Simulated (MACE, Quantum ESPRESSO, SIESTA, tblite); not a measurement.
# Site energies of a vacancy of Si in random rutile alloy of IrO2 and SiO2 (96 atoms) across programs

Aim: compare the energies of a vacancy of Si at unlike sites of random rutile alloy of IrO2 and SiO2 (96 atoms), with plane waves as the reference.

Results are calculated, not measured.

## Step 1: The structure

The cell holds 96 atoms (20 Si, 64 O and 12 Ir), with edges of 8.60, 8.60 and 11.39 Å. Recipe: rutile IrO2, 2 x 2 x 4 conventional cells, 20 of 32 Ir sites given to Si at random (x = 0.625), lattice by Vegard's rule (cell 4.299, 4.299, 2.848, 90, 90, 90); every coordinate displaced by a Gaussian of 0.07 Å. Then the atoms were relaxed with MACE MPA-0 medium in the fixed cell.

## Step 2: The reference input

Quantum ESPRESSO 7.5: Kohn-Sham DFT, PBE, SSSP efficiency 1.3.0 pseudopotentials, plane waves. Its input, pw.in, for the unchanged cell:

```
&control
  calculation = 'scf'
  pseudo_dir = './pseudo'
  outdir = './tmp'
  disk_io = 'none'
  tprnfor = .true.
  tstress = .true.
/
&system
  ibrav = 0
  nat = 96
  ntyp = 3
  ecutwfc = 60
  ecutrho = 480
  nosym = .true.
  occupations = 'smearing'
  smearing = 'fd'
  degauss = 0.003675
/
&electrons
  conv_thr = 4.8e-07
  electron_maxstep = 100
  mixing_beta = 0.2
  mixing_mode = 'local-TF'
  diagonalization = 'david'
/
ATOMIC_SPECIES
Si 28.085 Si.upf
O 15.999 O.upf
Ir 192.217 Ir.upf
CELL_PARAMETERS angstrom
8.59720 0.00000 0.00000
0.00000 8.59720 0.00000
0.00000 0.00000 11.39360
ATOMIC_POSITIONS crystal
Si 0.00488 0.99166 0.99347
Si 0.24837 0.24598 0.11500
O 0.15373 0.14598 0.99898
O 0.34313 0.33254 0.99885
[... 90 atom lines left out ...]
O 0.59839 0.89720 0.88015
O 0.90327 0.60566 0.89230
K_POINTS gamma
```

```console
$ OMP_NUM_THREADS=1 mpirun -np 4 pw.x -in pw.in > output.txt
```

The job ended after 4.4 min (4 MPI ranks of Arm Neoverse V1, shared host; peak memory 3.1 GiB).

It converged with an r.m.s. force component of 0.30 eV/Å and a pressure of 12 GPa.

## Step 3: Levels of theory

The levels share the cells and solve them as single points, though not every level runs every cell. CPU time is summed over a level's finished runs, on a host shared with the other runs, so it is rough; the force column is the median over cells of the r.m.s. difference of force components from the reference.

| level | basis or training data | k-points | runs finished | CPU time | peak memory (GiB) | force difference (meV/Å) |
| --- | --- | --- | --- | --- | --- | --- |
| QE, PBE | plane waves, SSSP efficiency, 60/480 Ry | Γ | 4 of 4 | 68 min | 3.1 | reference |
| SIESTA DZP, PBE | DZP orbitals, shift 0.01 Ry, mesh 500 Ry | Γ | 3 of 3 | - | - | 120 |
| tblite GFN1-xTB | tight binding with its own dispersion term | Γ | 3 of 3 | - | - | 499 |
| MACE MP-0b3 medium | trained on PBE(+U) plane-wave data | - | 4 of 4 | - | - | 310 |
| MACE MPA-0 medium | trained on PBE(+U) plane-wave data | - | 4 of 4 | - | - | 327 |

The reference's own r.m.s. force component runs from 299 to 334 meV/Å over these cells. MACE MPA-0 medium relaxed the atoms, so in the cells that it relaxed its own forces are small, and its entry isn't an independent test there.

## Step 4: The sites

Each changed cell was relaxed with MACE MPA-0 medium before the single points. Neighbours are the site's nearest atoms before the change.

```
site  nearest atoms  their mean distance (Å)  atoms within 6 Å  largest move on relaxing (Å)  longest force left in the reference (eV/Å)
Si20             O6                     1.79                99                          0.26                                        1.48
Si86             O6                     1.82                98                          0.27                                        1.37
 Si1             O6                     1.78                99                          0.18                                        1.50
```

## Step 5: Site energies

All changed cells hold the same atoms, so within one level their energies compare with no chemical potential. Energies in eV, less that of Si20, the reference's cheapest site; the last column is the largest deviation from the reference once each row's mean is taken off.

```
             level  Si20   Si86    Si1  cheapest  largest deviation
           QE, PBE  0.00   0.01   0.09      Si20                  -
   SIESTA DZP, PBE  0.00   0.16  -0.02       Si1               0.14
   tblite GFN1-xTB  0.00  -0.95   0.42      Si86               0.75
MACE MP-0b3 medium  0.00  -0.25  -0.04      Si86               0.13
 MACE MPA-0 medium  0.00  -0.01  -0.22       Si1               0.20
```

## Step 6: What came out

In the reference the cheapest site is Si20 (O6) and the dearest Si1 (O6), 0.092 eV higher. 0 of the 4 other levels pick the same cheapest site; SIESTA DZP, PBE picks Si1, tblite GFN1-xTB picks Si86, MACE MP-0b3 medium picks Si86 and MACE MPA-0 medium picks Si1. The two cheapest sites lie only 0.0059 eV apart in the reference, so their order is fragile.

MACE MP-0b3 medium follows the reference most closely (0.13 eV at worst) and tblite GFN1-xTB least (0.75 eV). The other programs at PBE deviate by 0.14 eV at most, the learned potentials by 0.13 to 0.20 eV.

Caveats: The geometries are those of MACE MPA-0 medium; forces of up to 1.5 eV/Å remain in the reference, so relaxing in DFT would lower the energies, by amounts that can differ from site to site and can change the order. For MACE MPA-0 medium alone these are relaxed energies. Defects interact with their periodic images. Neighbours of a vacancy can rebond in unlike ways from site to site, which enters the differences. The reference has no spin polarisation, so cut bonds at a vacancy can't carry moments. Only 3 of the 20 Si sites are compared. Learned potentials don't solve for electrons, so the charge or spin state of a defect can't be set in them. The reference has no spin polarisation, so moments on Ir can't form in it, and no Hubbard term. The reference samples only Γ, in a cell whose shortest periodic width is 9 Å. Spin–orbit coupling is left out, which matters for the levels of the heavy elements. The reference isn't exact: its cutoffs and mesh weren't converged further here. SIESTA's automatically made basis is far from complete, and its potentials were converted by us (checked for H, C, O, Si, Ge and Ca alone). The learned potentials mimic data converged in k, so the sampling error of the reference's coarse mesh counts against them here, while programs on the same mesh share it. Where levels are smeared, the DFT runs use Fermi–Dirac occupations at 580 K (0.05 eV), and energies are free energies.

[Logs are printed without paths, hosts, clocks, repeated set-up lines and the standing remarks that a program may print on its own settings, such as how far it seeks lower states.]

[Hosts, paths, dates, database ids (printed as entryN), source tags and the programs' standing remarks are cut or masked in the printed files.]
